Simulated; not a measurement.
# Settings and their price: twisted Ti2CO2 MXene bilayer, 38.21° (70 atoms)

The cell holds 70 atoms: 14 C, 28 Ti and 28 O. Cell: a = 8.017 Å, b = 8.017 Å, c = 23.800 Å, α = 90.0°, β = 90.0°, γ = 120.0°. It derives from Ti2CO2 (Ti2CO2 MXene). Ti2CO2 MXene (a = 3.03 Å) under Ti2CO2 MXene (a = 3.03 Å), bilayer, commensurate cell of 7 unit cells a layer, twist 38.21 deg; facing planes 2.92 Å apart; 12 Å of vacuum; layers as built, displaced by a Gaussian of 0.01 Å. Regions: layer 1, 35 atoms (7 C, 14 Ti and 14 O); layer 2, 35 atoms (7 C, 14 Ti and 14 O). Vacuum lies along c.

Geometry: as built.

Reference run: Kohn-Sham DFT, PBE+D3(BJ), PAW (set soft_2), plane waves, cutoff 420 eV, k-mesh 3×3×1, fermi-dirac smearing of 0.025 eV.

```
r.m.s. force component                           : 0.1714 eV/Å
gap (highest filled to lowest empty level) : 0.3569 eV
SCF cycles                                       : 13
time                                             : 4.9 min on 4 threads of Arm Neoverse V1, shared host
```

**Question.** The same geometry is run again with each of these changes. How far do the results move, and how long does each run take?
- r2SCAN+rVV10 (500 eV)
- support functions medium
- k-mesh 4×4×1
- Γ point alone
- cutoff 200 eV

Differences are against the plane-wave reference (Kohn-Sham DFT, PBE+D3(BJ), PAW (set soft_2), plane waves), whose r.m.s. force component is 0.171 eV/Å. Energies are set beside the reference only for runs with its functional, potentials and electron count. Times are for 4 threads of Arm Neoverse V1, shared host. The reference's time includes the DOS and grids, which some other runs skip.

| run | Δ force, r.m.s. (meV/Å) | share of r.m.s. force (%) | Δ energy (meV/atom) | Δ gap (eV) | cycles | time | host memory (GiB) |
| --- | --- | --- | --- | --- | --- | --- | --- |
| reference | - | - | - | - | 13 | 4.9 min | 5.0 |
| r2SCAN+rVV10 (500 eV) | 122 | 71.0 | - | 0.190 | 14 | 13 min | 7.0 |
| support functions medium | 0.834 | 0.487 | -4.36 | 3.0e-4 | 22 | 6.2 min | 4.7 |
| k-mesh 4×4×1 | 4.57 | 2.67 | -0.470 | -0.0902 | 13 | 7.9 min | 5.9 |
| Γ point alone | 159 | 93.0 | 20.9 | 0.162 | 12 | 30 s | 1.6 |
| cutoff 200 eV | 664 | 387 | 4746 | -0.0576 | 15 | 2 min | 3.3 |

The change to r2SCAN+rVV10 (500 eV) moves the forces by 122 meV/Å r.m.s. (71 %). Among numerical settings the force difference runs from 0.83 meV/Å (support functions medium) to 664 meV/Å (cutoff 200 eV). The tighter setting k-mesh 4×4×1 moves forces by 2.7 %, so the reference isn't converged in that respect. At 70 atoms the run with support functions medium takes roughly 1.3 times the time of plane waves (whose run also made extra analyses, so the like-for-like ratio is larger), in 22 SCF cycles against 13. In energy the support functions at preset levels lie below plane waves at 420 eV. Their grid holds more waves than that cutoff, so part of the difference is likely the reference's own basis error. The main run has no spin polarisation, so moments on Ti can't form in it, and no Hubbard term.

[Logs are printed without paths, hosts, clocks, repeated set-up lines and the standing remarks that a program may print on its own settings, such as how far it seeks lower states.]

[Hosts, paths, dates, database ids (printed as entryN), source tags and the programs' standing remarks are cut or masked in the printed files.]
